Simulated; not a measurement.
# Calculated records

```
! title: A hypothetical structure for NiH2S2
! method: DFT, PBE, plane-wave PAW, files of the set soft_1, scalar-relativistic, ferromagnetic start, cell and ions relaxed at zero pressure; PAW set soft_1
! program: unnamed code
! settings: cutoff 420 eV, 8×8×5 k-mesh, Fermi-Dirac occupations, smearing width 0.05 eV, collinear spin, PAW set soft 1, starting moments 1 0 0 0 0 μB
! cost: 1 run, 30 s in all on 4 threads of Arm Neoverse V1, shared host (the runs of this entry)
! notes: The run is spin-polarised, with a total moment of 1.95 μB a cell (absolute 2.02).
! space group, relaxed: P-3m1
! conventional cell: a = 3.688, b = 3.688, c = 6.370 Å; α = 90.0°, β = 90.0°, γ = 120.0°
! volume per atom: 15.01 Å³ (guess 15.00)
! total moment: 1.95 μB in the cell of 5 atoms
CELL_PARAMETERS angstrom
3.68842 0.00000 0.00000
-1.84421 3.19427 0.00000
0.00000 0.00000 6.37006
ATOMIC_POSITIONS crystal
Ni 0.00000 0.00000 0.00000
S 0.66667 0.33333 0.82223
S 0.33333 0.66667 0.17777
H 0.66667 0.33333 0.60863
H 0.33333 0.66667 0.39137
```

[Logs are printed without paths, hosts, clocks, repeated set-up lines and the standing remarks that a program may print on its own settings, such as how far it seeks lower states.]

[Hosts, paths, dates, database ids (printed as entryN), source tags and the programs' standing remarks are cut or masked in the printed files.]
